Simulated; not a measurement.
## WSeS monolayer, Janus: heat capacity C_V against temperature, fitted and tested on a withheld row

System: WSeS monolayer, Janus, 1 W, 1 S and 1 Se in the cell. Cell as run: a = 3.207, b = 3.207, c = 30.400 Å, angles 90.0, 90.0, 120.0°, 3 atoms. From the study “WSeS monolayer, Janus: phonons and vibrational spectra”.

Method: DFT PBEsol, scalar-relativistic, plane waves, PAW. Settings shared by all rows: cutoff 420 eV, 12×12×1 k-mesh, 6×6×1 q-mesh, fixed occupations. Values taken over the cell's volume include its vacuum. The program's warnings: phonon interpolation lacks quadrupole term. Without the field, the optical modes at Γ span 203 to 419 cm⁻¹. In a sheet or slab the interpolated bending branch near Γ is rough, since the rotational sum rule isn't imposed. Spin-orbit coupling is left out, which can matter for the heavy elements here. The starting cell was built on a prototype and not taken from a measurement. These are harmonic frequencies at zero temperature: anharmonic shifts, linewidths and thermal expansion are left out.

Harmonic thermodynamic functions per atom, from the density of states. Interpolated from a 6×6×1 q mesh.

Computed values, one withheld:

| temperature (K) | heat capacity C_V (J/mol-atom/K) |
| --- | --- |
| 0 | 0.00 |
| 100 | 11.51 |
| 200 | 19.40 |
| 300 | 22.15 |
| 400 | 23.29 |
| 500 | 23.86 |
| 600 | 24.18 |
| 700 | ? |
| 800 | 24.50 |
| 900 | 24.59 |
| 1000 | 24.65 |

Q: Fit the rows given and predict the heat capacity C_V at temperature = 700 K.

**Law.** At high temperature the harmonic heat capacity approaches 3R as C_V = 3R (1 − Θ²/20T² + b/T⁴), a parabola in 1/T², with Θ the second-moment Debye temperature. Only rows above 0.85 × 3R are used. In symbols, C_V = c0 + c1 w + c2 w², w = 10⁴/T², with heat capacity C_V in J/mol-atom/K.

**Fit.** Least squares on 7 rows gives c0 = 24.9263, c1 = -27.6277 and c2 = 23.7279.

| temperature (K) | w | computed | fit | computed − fit |
| --- | --- | --- | --- | --- |
| 300 | 0.11111 | 22.15 | 22.149 | 0.001 |
| 400 | 0.0625 | 23.29 | 23.292 | -0.002 |
| 500 | 0.04 | 23.86 | 23.859 | 0.001 |
| 600 | 0.027778 | 24.18 | 24.177 | 0.003 |
| 800 | 0.015625 | 24.50 | 24.500 | 0.000 |
| 900 | 0.012346 | 24.59 | 24.589 | 0.001 |
| 1000 | 0.01 | 24.65 | 24.652 | -0.002 |

The intercept, 24.93, stands against 3R = 24.94 J/(mol K). From the linear term, Θ = √(−20 × 10⁴ c1 / c0) = 471 K.

**Prediction.** At temperature = 700 K, w = 0.020408, so the law predicts 24.372 J/mol-atom/K. The computed value is 24.37 J/mol-atom/K, within one unit of its last digit of the prediction. The row lies between fitted rows, so this is an interpolation. The miss is of the size of the rounding of the printed values.

Measured cost: 7.7 min on 8 threads of Arm Neoverse V1, shared host (DFPT phonons, PBEsol, WSeS, 3 atoms, k-mesh 12×12×1, cutoff 420 eV, q-mesh 6×6×1).

[Hosts, paths, dates, database ids (printed as entryN), source tags and the programs' standing remarks are cut or masked in the printed files.]
